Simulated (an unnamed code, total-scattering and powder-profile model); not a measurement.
# Cell from a noisy scan: NaRhSO

Simulated profile: kinematic lines, pseudo-Voigt shape with a Gaussian part from the instrument and a Lorentzian part 0.9λ/(D cos θ) + 4ε tan θ from the sample; no absorption or asymmetry.

Set-up: X-rays of λ = 0.4592 Å; 2° to 25° in steps of 0.005°; instrument width H² = U tan²θ + V tan θ + W with U = 0.00231, V = -3.23e-08, W = 0.000266 deg²; strongest peak 3000 counts, Poisson noise, background 5 % of it at low angle. The phase is pure NaRhSO. The structure is made up (other elements in a known structure type) and was relaxed with DFT (PBE) in that symmetry; it need not be stable. Peaks picked from the smoothed scan:

| 2θ (°) | height | FWHM (°) |
| --- | --- | --- |
| 4.182 | 100.0 | 0.023 |
| 8.369 | 12.5 | 0.031 |
| 8.951 | 36.0 | 0.030 |
| 9.272 | 8.0 | 0.028 |
| 10.459 | 33.3 | 0.031 |
| 11.268 | 10.3 | 0.036 |
| 13.189 | 22.4 | 0.034 |
| 14.261 | 6.5 | 0.038 |
| 15.342 | 13.5 | 0.040 |
| 15.908 | 8.6 | 0.039 |
| 16.563 | 3.1 | 0.049 |
| 16.784 | 1.7 | 0.041 |
| 17.498 | 5.8 | 0.044 |
| 17.762 | 7.3 | 0.058 |
| 18.608 | 3.5 | 0.043 |
| 19.069 | 1.2 | 0.058 |
| 20.279 | 4.2 | 0.060 |
| 21.023 | 1.7 | 0.057 |
| 21.543 | 2.0 | 0.054 |
| 22.818 | 2.0 | 0.054 |
| 23.571 | 3.4 | 0.069 |
| 24.209 | 2.6 | 0.050 |

Picked widths are read at half the prominence, so those of peaks with close neighbours or at the end of the range are artefacts.

Q: What cell do the peaks give, and how far can it be trusted?

On hexagonal axes (1/d² = 4(h² + hk + k²)/(3a²) + l²/c²) the peaks free of neighbours at other d are 4.182° = 003, 8.369° = 006, 8.951° = 101, 9.272° = 012, 10.459° = 104, 11.268° = 015, 13.189° = 107, 14.261° = 018, 15.342° = 110, 15.908° = 113, 16.563° = 1 0 10, 16.784° = 0 0 12, 17.498° = 116, 18.608° = 024, 19.069° = 205, 21.543° = 0 1 14, 22.818° = 1 1 12. Least squares on the picked positions gives a = 3.4401 Å, c = 18.8769 Å, r.m.s. 0.0028° in 2θ. The other picked peaks are weak, overlap or lie at the end of the range, and are left out of the fit.

The simulation used a = 3.4396 Å, c = 18.8801 Å in R3m, with microstrain 0.001; 33 lines above 0.2 % of the strongest lie in the range and 22 maxima were picked. The fitted edges miss the true ones by up to 0.0032 Å.

All indices obey -h+k+l=3n, so the lattice is rhombohedrally centred (R). The space group sets no further condition on zones or rows. Absences alone leave R3, R-3, R32, R3m and R-3m; intensities must choose among them.

The run (unnamed code, cell relaxation, PBE, NaRhSO, 4 atoms, k-mesh 10×10×10, cutoff 420 eV) took 37 s on 4 threads of Intel Xeon Platinum 8259CL at 2.50GHz (Skylake/Cascade Lake), shared host.

[A formula made up here can match a known compound.]
